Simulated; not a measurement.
## Scatterers in a linear La chain

Which defect blocks the current most, and in which spin?

Method: DFT RPBE, plane waves, PAW; relaxation of a chain's period, in the first sound run; inputs show where later runs differ.

**1. The starting structure**

The cell holds 1 atom: 1 La. Cell: a = 7.500 Å, b = 7.500 Å, c = 3.850 Å, α = 90.0°, β = 90.0°, γ = 90.0°. Vacuum lies along a and b. The structure's axis is c.

**2. Relaxing the period**

Band widths follow the bond lengths, so the chain is relaxed first. The atoms and the third cell vector are free; the box across stays fixed as vacuum. Moments are seeded so that a magnetic state can form if it lies lower. A Fermi-Dirac smearing is set since the result may be a metal. The pressure printed is a third of the stress's trace over the whole box, vacuum included; only the stress along the axis is relaxed.

input.yaml

```yaml
crystal:
  lattice:
    - [7.5, 0.0, 0.0]
    - [0.0, 7.5, 0.0]
    - [0.0, 0.0, 3.8502]
  atoms:
    - { symbol: La, position: [0.5, 0.5, 0.0], spin: 1.0 }
magnetization:
  spin_polarized: true
kpoints:
  mp_grid: { grid: [1, 1, 21] }
scf:
  occupations: { method: fermi_dirac, width: 0.05 }
hamiltonian:
  xc: rpbe
relax:
  cell: { fix: [a, b, alpha, beta, gamma] }
  max_steps: 60
```

Started as:

```sh
dft run input.yaml --threads 4 --pin off --max-ram 8192MiB --backend cpu --events-out ev --progress --plain --runs-dir out
```

Numbers of over 12 decimals in the logs are rounded to 6 here.

The log of the run:

```text
Engine: dft, aarch64-unknown-linux-gnu
Pseudopotentials: kind: paw
Pseudopotential: La, paw, valence charge 11, recommended cutoff 420 eV (normal), La.paw
Functional definition: RPBE
  parameter kappa = 0.804
  parameter beta = 0.066725
  exchange = rpbe_x(kappa = kappa, mu = beta*pi^2/3)
  correlation = pbe_c(beta = beta)
Crystal: 1 atoms, lattice volume = 216.574 Å³
Basis set: ecut = 420 eV, 4229 PW (Γ), exchange–correlation on 108×108×54 points (8 copies of the dense FFT grid, shifted against one another)
Bands: 10, of which v1, the nominal top of the filled ones, is band 6 counted from 1 (5 counted from 0)
Symmetry: 16 space group operations
Space group: P4/mmm (ITA 123), of the structure as read, at distance tolerance 6.0e-5 Å
Magnetic group: BNS 123.339 (UNI 999), of the structure as read, at distance tolerance 6.0e-5 Å
k-points: 11 of 21
Non-local potential: La, projectors of the file, l = 0: 3, l = 1: 2, l = 2: 2, l = 3: 3
PAW form: soft (Blöchl's): semilocal exchange-correlation on the pseudo side does not see the compensation charge
PAW frozen core: La, regenerated for the run's functional, and the local potential with it (the file was generated under x = pbe(κ = 0.804, μ = 0.219515), c = pbe(β = 0.066725))
PAW one-centre angular grid: La, 590 points (default); XC on 64 Gauss nodes
Initial density: superposition of atomic densities (neutral atoms: chi_scale 0, normalization atom)
Starting moments: Σ|m| = 1 μB on 1 of 1 site
Initial wavefunctions: pseudopotential atomic-orbital guess
Functional: x = rpbe, c = pbe(β = 0.066725)
SCF iter   1: F=—  HF=-6257.581314 eV  |F-HF|=—  |Δ(HF+E_count)|=         —  Δρ=2.06e-2 (↑2.06e-2 ↓5.17e-3)  dr2=2.92e0  dr2_m=1.80e-1  M=1.707 μB ∫|m|=1.707 μB  β_m=0.30  ethr=3.10e-3  ⟨swp⟩=4.3  Hψ=2553  notcnv=0
Mixer restart at iter 1: flushing history
automatic band count: the SCF goes on with 14 bands, as 10 were too few: the levels above may hold too much charge
preconditioner: auto → LDOS  [metal: Δε(μ)=0.043 eV  Ē_g=0.994 eV  σ=0.050 eV  W_gap=0.21  n_scr=10 (ndim 8)  ℏωp=4.4 eV  f_vac=0.356  D(μ)=9.85/eV (n_scr^D=78)]
spin=Collinear: LDOS preconditioning applied to the charge; magnetization (m = ρ↑ − ρ↓) channel mixes plain (no charge-response kernel on spin).
SCF iter   2: F=—  HF=-6257.441554 eV  |F-HF|=—  |Δ(HF+E_count)|=   1.40e-1  Δρ=1.17e-2 (↑1.17e-2 ↓4.24e-3)  dr2=1.46e0  dr2_m=4.10e-2  M=1.746 μB ∫|m|=1.746 μB  β_m=0.54  ethr=3.10e-3  ⟨swp⟩=1.7  Hψ=546  notcnv=0  defer=1
SCF iter   3: F=—  HF=-6257.364388 eV  |F-HF|=—  |Δ(HF+E_count)|=   7.72e-2  Δρ=3.67e-3 (↑2.51e-3 ↓3.67e-3)  dr2=1.38e-1  dr2_m=7.21e-3  M=1.883 μB ∫|m|=1.883 μB  β_m=0.66  ethr=3.10e-3  ⟨swp⟩=2.6  Hψ=734  notcnv=0  defer=1
SCF iter   4: F=—  HF=-6257.389545 eV  |F-HF|=—  |Δ(HF+E_count)|=         —  Δρ=3.26e-3 (↑3.26e-3 ↓1.87e-3)  dr2=7.60e-3  dr2_m=1.22e-2  M=1.907 μB ∫|m|=1.907 μB  β_m=0.66  ethr=1.25e-3  ⟨swp⟩=2.1  Hψ=539  notcnv=0
Mixer restart at iter 4: flushing history
SCF iter   5: F=—  HF=-6257.397777 eV  |F-HF|=—  |Δ(HF+E_count)|=   8.23e-3  Δρ=7.38e-4 (↑6.69e-4 ↓7.38e-4)  dr2=1.80e-3  dr2_m=7.87e-4  M=1.928 μB ∫|m|=1.928 μB  β_m=0.76  ethr=6.91e-5  ⟨swp⟩=2.8  Hψ=600  notcnv=0
SCF iter   6: F=—  HF=-6257.400430 eV  |F-HF|=—  |Δ(HF+E_count)|=   2.65e-3  Δρ=5.45e-4 (↑5.45e-4 ↓2.51e-4)  dr2=5.10e-4  dr2_m=2.55e-4  M=1.934 μB ∫|m|=1.934 μB  β_m=0.88  ethr=1.64e-5  ⟨swp⟩=2.2  Hψ=454  notcnv=0
SCF iter   7: F=—  HF=-6257.401259 eV  |F-HF|=—  |Δ(HF+E_count)|=   8.29e-4  Δρ=1.92e-4 (↑1.92e-4 ↓6.19e-5)  dr2=1.26e-4  dr2_m=2.13e-5  M=1.943 μB ∫|m|=1.943 μB  β_m=0.94  ethr=4.64e-6  ⟨swp⟩=2.5  Hψ=611  notcnv=0
SCF iter   8: F=—  HF=-6257.401369 eV  |F-HF|=—  |Δ(HF+E_count)|=   1.09e-4  Δρ=3.98e-5 (↑3.98e-5 ↓1.69e-5)  dr2=1.12e-5  dr2_m=4.16e-7  M=1.944 μB ∫|m|=1.944 μB  β_m=0.96  ethr=1.14e-6  ⟨swp⟩=2.2  Hψ=394  notcnv=0
SCF iter   9: F=—  HF=-6257.401381 eV  |F-HF|=—  |Δ(HF+E_count)|=   1.28e-5  Δρ=2.93e-5 (↑2.93e-5 ↓6.46e-6)  dr2=2.21e-6  dr2_m=4.58e-7  M=1.945 μB ∫|m|=1.945 μB  β_m=0.98  ethr=1.02e-7  ⟨swp⟩=2.5  Hψ=485  notcnv=0
SCF iter  10: F=—  HF=-6257.401384 eV  |F-HF|=—  |Δ(HF+E_count)|=   2.73e-6  Δρ=1.08e-5 (↑1.08e-5 ↓3.12e-6)  dr2=2.39e-7  dr2_m=6.86e-8  M=1.946 μB ∫|m|=1.946 μB  β_m=0.99  ethr=2.01e-8  ⟨swp⟩=2.7  Hψ=474  notcnv=0
SCF iter  11: F=—  HF=-6257.401385 eV  |F-HF|=—  |Δ(HF+E_count)|=   5.56e-7  Δρ=3.08e-6 (↑3.08e-6 ↓2.45e-6)  dr2=2.10e-8  dr2_m=1.21e-8  M=1.946 μB ∫|m|=1.946 μB  β_m=0.99  ethr=2.17e-9  ⟨swp⟩=2.1  Hψ=466  notcnv=0
SCF iter  12: F=—  HF=-6257.401385 eV  |F-HF|=—  |Δ(HF+E_count)|=   2.77e-7  Δρ=1.15e-6 (↑1.08e-6 ↓1.15e-6)  dr2=2.81e-9  dr2_m=2.08e-9  M=1.946 μB ∫|m|=1.946 μB  β_m=1.00  ethr=1.91e-10  ⟨swp⟩=3.0  Hψ=557  notcnv=0
SCF iter  13: F=-6257.401385 eV  HF=-6257.401385 eV  |F-HF|=1.73e-9  |Δ(HF+E_count)|=   5.27e-8  Δρ=3.24e-7 (↑3.24e-7 ↓3.08e-7)  dr2=3.63e-10  dr2_m=1.47e-10  M=1.946 μB ∫|m|=1.946 μB  ethr=2.55e-11  ⟨swp⟩=1.9  Hψ=1002  notcnv=0
SCF 1 converged in 13 iterations: F = -6257.401385 eV  dr2 = 3.63e-10
  greatest PAW one-centre occupation: 0.972 electrons in one spin orbital (limit 2), on the La atom at site 0 (counted from 0), in its partial waves of l = 0
relax step   1: F+E_penalty+E_count = -6257.40138507 eV  Δ(F+E_penalty+E_count) = +0.000e0 eV  max|allowed force component| = 0.000e0 eV/Å  Δτ_max = 0.0000 Å  P = -1.044 GPa  Ω = 216.574 Å³  fix = [a, b, alpha, beta, gamma]  reactions: a -0.547, b -0.547 GPa  (13 SCF iters, dr2 threshold 1.00e-7 eV, accepted)
Crystal: 1 atoms, lattice volume = 209.869 Å³
Basis set: ecut = 420 eV, 4109 PW (Γ), exchange–correlation on 108×108×54 points (8 copies of the dense FFT grid, shifted against one another)
Bands: 14, of which v1, the nominal top of the filled ones, is band 6 counted from 1 (5 counted from 0)
Initial density: handed on by an earlier stage of this run
Starting moments: Σ|m| = 1 μB on 1 of 1 site; this step starts from the density that it was given
Initial wavefunctions: those handed on with the density
iter 1 solved again at ethr=5.72e-5 eV; its pass at ethr=3.10e-3 eV (dr2=6.29e-3 eV) is discarded
SCF iter   1: F=—  HF=-6257.480704 eV  |F-HF|=—  |Δ(HF+E_count)|=         —  Δρ=8.53e-4 (↑8.53e-4 ↓3.45e-4)  dr2=6.64e-3  dr2_m=2.78e-4  M=1.960 μB ∫|m|=1.960 μB  β_m=0.30  ethr=5.72e-5  ⟨swp⟩=1.5  Hψ=2409  notcnv=0
preconditioner: auto → LDOS  [metal: Δε(μ)=0.013 eV  Ē_g=1.321 eV  σ=0.050 eV  W_gap=0.06  n_scr=8 (ndim 8)  ℏωp=4.4 eV  f_vac=0.296  D(μ)=3.48/eV (n_scr^D=14)]
[...]
relax step   3: F+E_penalty+E_count = -6257.58591985 eV  Δ(F+E_penalty+E_count) = -1.041e-1 eV  max|allowed force component| = 0.000e0 eV/Å  Δτ_max = 0.0000 Å  P = -0.841 GPa  Ω = 199.311 Å³  energy of the carried Pulay correction = +7.805e-5 eV  fix = [a, b, alpha, beta, gamma]  reactions: a -0.590, b -0.590 GPa  (10 SCF iters, dr2 threshold 1.00e-7 eV, accepted)
[...]
relax step   4: F+E_penalty+E_count = -6257.65091515 eV  Δ(F+E_penalty+E_count) = -6.500e-2 eV  max|allowed force component| = 0.000e0 eV/Å  Δτ_max = 0.0000 Å  P = -0.668 GPa  Ω = 188.753 Å³  energy of the carried Pulay correction = +1.296e-4 eV  fix = [a, b, alpha, beta, gamma]  reactions: a -0.651, b -0.651 GPa  (22 SCF iters, dr2 threshold 1.00e-7 eV, accepted)
[...]
relax step   5: F+E_penalty+E_count = -6257.81154319 eV  Δ(F+E_penalty+E_count) = -1.606e-1 eV  max|allowed force component| = 0.000e0 eV/Å  Δτ_max = 0.0000 Å  P = -0.814 GPa  Ω = 178.195 Å³  energy of the carried Pulay correction = +1.843e-4 eV  fix = [a, b, alpha, beta, gamma]  reactions: a -0.559, b -0.559 GPa  (14 SCF iters, dr2 threshold 1.00e-7 eV, accepted)
[...]
relax step   6: F+E_penalty+E_count = -6257.85280548 eV  Δ(F+E_penalty+E_count) = -4.126e-2 eV  max|allowed force component| = 0.000e0 eV/Å  Δτ_max = 0.0000 Å  P = -0.299 GPa  Ω = 167.637 Å³  energy of the carried Pulay correction = +2.424e-4 eV  fix = [a, b, alpha, beta, gamma]  reactions: a -0.612, b -0.612 GPa  (10 SCF iters, dr2 threshold 1.00e-7 eV, accepted)
[...]
relax step   7: F+E_penalty+E_count = -6257.85401893 eV  Δ(F+E_penalty+E_count) = -1.213e-3 eV  max|allowed force component| = 0.000e0 eV/Å  Δτ_max = 0.0000 Å  P = -0.444 GPa  Ω = 169.732 Å³  energy of the carried Pulay correction = +2.306e-4 eV  fix = [a, b, alpha, beta, gamma]  reactions: a -0.601, b -0.601 GPa  (9 SCF iters, dr2 threshold 1.00e-7 eV, accepted)
[...]
relax step   8: F+E_penalty+E_count = -6257.85427829 eV  Δ(F+E_penalty+E_count) = -2.594e-4 eV  max|allowed force component| = 0.000e0 eV/Å  Δτ_max = 0.0000 Å  P = -0.405 GPa  Ω = 169.136 Å³  energy of the carried Pulay correction = +2.339e-4 eV  fix = [a, b, alpha, beta, gamma]  reactions: a -0.604, b -0.604 GPa  (8 SCF iters, dr2 threshold 4.25e-8 eV, accepted)
Basis set: ecut = 420 eV, 3315 PW (Γ), exchange–correlation on 108×108×48 points (8 copies of the dense FFT grid, shifted against one another)
Initial wavefunctions: pseudopotential atomic-orbital guess (no wavefunctions were taken with the density)
iter 1 solved again at ethr=4.22e-7 eV; its pass at ethr=3.10e-3 eV (dr2=4.65e-5 eV) is discarded
SCF iter   1: F=—  HF=-6257.853874 eV  |F-HF|=—  |Δ(HF+E_count)|=         —  Δρ=2.83e-5 (↑2.83e-5 ↓2.83e-5)  dr2=6.92e-7  dr2_m=8.52e-12  M=0.000 μB ∫|m|=0.000 μB  β_m=0.65  ethr=4.22e-7  ⟨swp⟩=3.4  Hψ=2408  notcnv=0
preconditioner: auto → none  [insulator: Δε(μ)=0.168 eV  Ē_g=1.773 eV  σ=0.050 eV  W_gap=0.59  n_scr=12 (ndim 8)  ℏωp=4.9 eV  f_vac=0.351  D(μ)=2.53/eV (n_scr^D=8)  ε∞_Penn≈8.8]
SCF iter   2: F=—  HF=-6257.853878 eV  |F-HF|=—  |Δ(HF+E_count)|=   4.08e-6  Δρ=1.03e-5 (↑1.03e-5 ↓1.03e-5)  dr2=1.39e-7  dr2_m=5.05e-12  M=0.000 μB ∫|m|=0.000 μB  β_m=0.61  ethr=6.29e-9  ⟨swp⟩=2.2  Hψ=450  notcnv=0
SCF iter   3: F=—  HF=-6257.853879 eV  |F-HF|=—  |Δ(HF+E_count)|=   7.91e-7  Δρ=2.95e-6 (↑2.95e-6 ↓2.92e-6)  dr2=7.60e-8  dr2_m=2.62e-12  M=0.000 μB ∫|m|=0.000 μB  β_m=0.51  ethr=1.27e-9  ⟨swp⟩=2.2  Hψ=446  notcnv=0
SCF iter   4: F=—  HF=-6257.853879 eV  |F-HF|=—  |Δ(HF+E_count)|=  9.73e-11  Δρ=9.95e-7 (↑9.81e-7 ↓9.95e-7)  dr2=3.81e-9  dr2_m=1.99e-12  M=0.000 μB ∫|m|=0.000 μB  β_m=0.56  ethr=6.91e-10  ⟨swp⟩=3.0  Hψ=458  notcnv=0
SCF iter   5: F=—  HF=-6257.853879 eV  |F-HF|=—  |Δ(HF+E_count)|=   1.24e-8  Δρ=1.98e-7 (↑1.93e-7 ↓1.98e-7)  dr2=1.36e-10  dr2_m=1.05e-12  M=0.000 μB ∫|m|=0.000 μB  β_m=0.73  ethr=3.47e-11  ⟨swp⟩=2.5  Hψ=453  notcnv=0
SCF iter   6: F=—  HF=-6257.853879 eV  |F-HF|=—  |Δ(HF+E_count)|=  3.55e-11  Δρ=2.41e-8 (↑2.08e-8 ↓2.41e-8)  dr2=1.46e-12  dr2_m=3.96e-13  M=0.000 μB ∫|m|=0.000 μB  β_m=0.87  ethr=1.23e-12  ⟨swp⟩=2.5  Hψ=446  notcnv=0
SCF iter   7: F=-6257.853879 eV  HF=-6257.853879 eV  |F-HF|=1.82e-12  |Δ(HF+E_count)|=  1.36e-11  Δρ=9.34e-9 (↑8.62e-9 ↓9.34e-9)  dr2=3.94e-14  dr2_m=1.20e-13  M=0.000 μB ∫|m|=0.000 μB  ethr=1.00e-12  ⟨swp⟩=4.0  Hψ=1006  notcnv=0
the starting moments were not kept: the SCF closed with an absolute magnetisation of 2.5e-6 μB, where they sum to 1 μB in size (1 site). That is at most 0.1 of that sum. Measured as dr2_m measures the in/out step, that magnetisation stands 4.7e-13 eV from none, at or under the dr2_threshold of 1.0e-11 eV: it is no larger than a step whose dr2_m would equal this threshold.
SCF 9 converged in 7 iterations: F = -6257.853879 eV  dr2 = 3.94e-14
relax step   9: F+E_penalty+E_count = -6257.85387918 eV  Δ(F+E_penalty+E_count) = +3.991e-4 eV  max|allowed force component| = 0.000e0 eV/Å  Δτ_max = 0.0000 Å  P = -0.404 GPa  Ω = 169.136 Å³  fix = [a, b, alpha, beta, gamma]  reactions: a -0.603, b -0.603 GPa  stress off target by 5.00e-3 GPa on what of the cell is left free  SCF on the basis re-selected at this cell (its energy is not comparable with the rows above)  (7 SCF iters)
basis re-selected at this cell: Δ(F+E_penalty+E_count) = +3.991e-4 eV, ΔP = +0.001 GPa vs the last step (what re-selecting the basis moved, of the pressure what is left beyond the Pulay correction that the steps carried, after the strain that the cell walked since its last selection, with what the two solves' SCF thresholds leave and, on support functions, any second-order correction that the steps lacked; it is no measure of the basis error at this ecutwfc). The dense FFT grid was sized anew with the basis: this SCF ran on 54×54×24 points, the steps before it on 54×54×27, so part of this shift can come from that change (see relax.cell in the input reference). [rest of the remark cut]
SCF converged after 7 iterations
Magnetization: 0.0000 μB (5.5000 up, 5.5000 down)
Absolute magnetization: 0.0000 μB (∫|ρ↑−ρ↓|, with the PAW one-centre terms)
Spin contamination: 0.0000 ħ² per cell (⟨S²⟩ above its minimum at these occupations)
Per-site moments (μB) at R_I (Å): [(9.816306612092476e-7, 1.240330)]
Free energy (F): -6257.853879 eV
Harris-Foulkes:  -6257.853879 eV  (|F-HF|=1.82e-12)
Internal energy: -6257.833883 eV  (E = F + TS)
E sigma→0 (E₀):  -6257.843881 eV
Entropy (-TS):   -0.019996 eV (-19.996 meV/atom)
Fermi energy:    0.256156 eV
--- Per-component energies (eV) ---
  E_band       = -168.099714
  E_kinetic    = 193.452136
  E_local      = -1121.793548  (includes V_loc(G=0)·N_el)
  E_nonlocal   = 94.335424
  E_hartree    = 436.605992
  E_xc         = -138.047719
  E_vxc        = -145.275102  (∫ρ·V_xc dr)
  E_paw        = -5425.381024  (= ΣΔE_a)
  E_vpaw       = -62.030605  (= ΣTr[D̂ρ^β])
  E_aug_tail   = -0.000000  (compensation charges beyond the density's cutoff)
  E_ewald      = -296.948976
  E_core_change = -0.056169  (= ΣΔE_core)
  E_smearing   = -0.019996  (= −TS)
  E_closure    = -0.000000  (closes the sum)
  Σ components = -6257.853879   (vs F -6257.853879, Δ=0.00e0)
--- Forces (eV/Å), atoms counted from 1 ---
  atom   1  La     0.00000000     0.00000000     0.00000000
  max |Σ_I F_I| component: 2.84e-29 eV/Å
--- Stress (GPa, compression-positive) ---
       -0.603364       0.000000       0.000000
        0.000000      -0.603364       0.000000
        0.000000       0.000000      -0.004996
  P = ⅓ Tr σ = -0.4039 GPa (-4.039 kbar)
--- Relaxed structure (8 steps of the walk, 8 accepted, 1 SCFs on fresh bases) ---
  F+E_penalty+E_count = -6257.85387918 eV   max|allowed force component| = 0.000e0 eV/Å   (the final SCF, on the basis selected at the relaxed cell)
  cell:  # Å, volume = 169.1359 Å³
    - [7.5, 0.0, 0.0]
    - [0.0, 7.5, 0.0]
    - [0.0, 0.0, 3.006861]
  atoms:
    - { symbol: La, position: [0.5, 0.5, 0.0] }
```

Elapsed: 18 s, on 4 threads of Arm Neoverse V2, shared host; peak memory 0.48 GiB.

Relaxation path:

```csv
step,energy less that of the first step (eV),largest force component (eV/Å),pressure (GPa),volume (Å³)
1,0.0000,0.0000,-1.04,216.57
2,-0.0805,0.0000,-0.98,209.87
3,-0.1845,0.0000,-0.84,199.31
4,-0.2495,0.0000,-0.67,188.75
5,-0.4102,0.0000,-0.81,178.20
6,-0.4514,0.0000,-0.30,167.64
7,-0.4526,0.0000,-0.44,169.73
8,-0.4529,0.0000,-0.41,169.14
9*,-0.4525,0.0000,-0.40,169.14
```

Relaxation steps marked * repeat the geometry before them on a plane-wave basis chosen anew for their cell, so energy and pressure can jump there.

```csv
cell as run,before,after,change
c (Å),3.850,3.007,-21.9 %
```

The relaxed structure:

```xyz
1
Lattice="7.5000 0.0000 0.0000 0.0000 7.5000 0.0000 0.0000 0.0000 3.0069" Properties=species:S:1:pos:R:3
La    3.7500    3.7500    0.0000
```

Numbers from this step:

| Item | Value |
| --- | --- |
| energy at zero smearing | -6257.8439 eV |
| cell length along the wire | 3.007 Å |

The cell's length comes to 3.007 Å with no moment. That is -22 % against the start, more than a small adjustment.

The cell shrank by 21.9 % in its periodic edges.

**3. Bands of the perfect wire**

This step: DFT RPBE, plane waves, PAW; channels and complex bands of a perfect chain.

At the relaxed period the Bloch states of the perfect chain are found at each energy: those that move forward count the open channels, and those that decay describe how a disturbance dies away inside the wire itself. An energy step of 0.035 eV is under the 0.039 eV that the program asks for its thermal average at 300 K.

input.yaml, the sections that differ from step 2:

```yaml
crystal:
  lattice:
    - [7.5, 0.0, 0.0]
    - [0.0, 7.5, 0.0]
    - [0.0, 0.0, 3.0068609024]
  atoms:
    - { symbol: La, position: [0.5, 0.5, 0.0] }
kpoints:
  mp_grid: { grid: [1, 1, 27] }
output:
  transmission:
    e_range: [-2, 2]
    de: 0.035
    kmesh: [1, 1]
    reduced_basis: true
    leads: [[0, 0]]
# scf, hamiltonian: as in step 2
# magnetization: removed
# relax: removed
```

The log of the run:

```text
[...]
Crystal: 1 atoms, lattice volume = 169.136 Å³
Basis set: ecut = 420 eV, 3315 PW (Γ)
Bands: 10, of which v1, the nominal top of the filled ones, is band 6 counted from 1 (5 counted from 0)
Symmetry: 16 space group operations
[...]
k-points: 14 of 27
[...]
SCF iter   1: F=—  HF=-6257.840524 eV  |F-HF|=—  |Δ(HF+E_count)|=         —  Δρ=5.09e-3  dr2=6.96e-2  ethr=1.77e-3  ⟨swp⟩=4.1  Hψ=740  notcnv=0
[...]
SCF iter   8: F=-6257.852313 eV  HF=-6257.852313 eV  |F-HF|=1.35e-7  |Δ(HF+E_count)|=   7.94e-6  Δρ=3.58e-6  dr2=6.29e-8  ethr=9.09e-10  ⟨swp⟩=5.4  Hψ=598  notcnv=0
SCF 1 converged in 8 iterations: F = -6257.852313 eV  dr2 = 6.29e-8
[...]
transmission: 4 of 24 steps passed
transmission: 8 of 24 steps passed
[...]
transmission: 24 of 24 steps passed
SCF converged after 8 iterations
Free energy (F): -6257.852313 eV
[...]
Internal energy: -6257.830260 eV  (E = F + TS)
E sigma→0 (E₀):  -6257.841286 eV
Entropy (-TS):   -0.022053 eV (-22.053 meV/atom)
Fermi energy:    0.232666 eV
[...]
--- Band table (eV; the first three rows and the last of 14) ---
[...]
--- Transmission ---
  basis      : 497 plane waves across, 4 finite elements along
  points     : 1, standing for a mesh of 1 x 1
  filling    : by the input's occupations and mesh, since the crystals that have channels conduct as metals do. If one of these is a semiconductor, that mesh has misplaced its level
  energies   : 115 from -2.000000 to 1.990000 eV about the Fermi level, 0.035000 eV apart; the leads are filled to 0.000000 eV, and channels, transmission and decay are at -0.005000 eV
  crystal 0  : La1, at the sites [0, 0], period 3.0069 Å: whole cells are its period
    offset         : up to 0.0000 Å between an atom of the period and one for which it stands
    filled         : 1.7 meV under the level at which it is neutral
    channels       : 4.000000e0 a spin
    conductance    : 5.5098e14 S/m² at 300 K; may be off by some 0.0 % by where its bands' edges are placed, 0.0 % from the distance to neutral
```

It took 14 s on 4 threads; peak memory 0.51 GiB.

Reading the cycles: dr2 is the Hartree energy of the density residual (eV), the measure of convergence; HF is the Harris–Foulkes estimate of the energy, which meets the free energy F at convergence.

This step gave:

| Quantity | Value |
| --- | --- |
| energy at zero smearing | -6257.8413 eV |
| channels at the energy nearest the Fermi level, one spin | 4 |
| conductance of the lead as this run defines it | 4.000 G₀ |
| band gap | 0 eV |

The open channels of the lead, one spin by energy, zero at the Fermi level:

```csv
energy (eV),"open channels of the lead, one spin"
-2.00,0
-1.90,0
-1.79,0
-1.69,0
-1.58,0
-1.48,0
-1.37,0
-1.23,0
-1.12,0
-1.02,1
-0.92,1
-0.81,3
-0.70,3
-0.60,3
-0.49,4
-0.39,4
-0.28,4
-0.18,4
-0.07,4
-0.01,4
0.07,4
0.17,4
0.28,4
0.38,5
0.48,5
0.59,5
0.69,6
0.80,6
0.91,6
1.01,4
1.11,3
1.22,3
1.36,1
1.47,1
1.57,1
1.68,3
1.78,3
1.89,3
1.99,5
```

The slowest values at each energy, most degenerate partners merged, listed up to 1.5 1/Å. Im kz of the slowest decaying states against energy, zero at the Fermi level:

```csv
energy (eV),decay 1 (Å⁻¹),decay 2 (Å⁻¹),decay 3 (Å⁻¹),decay 4 (Å⁻¹)
-2.000,0.244,0.418,0.614,0.877
-1.790,0.219,0.380,0.565,0.840
-1.615,0.195,0.343,0.519,0.808
-1.405,0.157,0.292,0.460,0.768
-1.195,0.0998,0.227,0.392,0.724
-0.985,0.128,0.312,0.677,0.785
-0.810,0.234,0.635,0.747,0.959
-0.600,0.118,0.579,0.698,0.927
-0.390,0.515,0.644,0.894,1.09
-0.215,0.454,0.594,0.864,1.07
-0.005,0.363,0.525,0.826,1.04
0.205,0.232,0.441,0.784,1.02
0.415,0.327,0.737,0.991,1.05
0.590,0.162,0.692,0.970,0.992
0.800,0.623,0.899,0.914,0.945
1.010,0.0746,0.506,0.724,0.732
1.185,0.211,0.213,0.237,0.402
1.395,0.425,0.442,0.446,0.514
1.605,0.316,0.413,0.440,0.467
1.815,0.384,0.450,0.570,0.644
```

By hand: the program gives 5.5098 × 10^14 S/m² over the cell's cross-section of 56.25 Å² = 5.625 × 10^-19 m², so one cell conducts 3.099 × 10^-4 S. Divided by G0 = 2e²/h = 7.748 × 10^-5 S this is 4.00 G0, a resistance of 3.23 kΩ.

At the computed energy nearest the Fermi level there are 4 channels a spin, and the thermal average gives 4.00 G₀.

[end of part 1 of 4]

[Logs are printed without paths, hosts, clocks, repeated set-up lines and the standing remarks that a program may print on its own settings, such as how far it seeks lower states.]

[Hosts, paths, dates, database ids (printed as entryN), source tags and the programs' standing remarks are cut or masked in the printed files.]
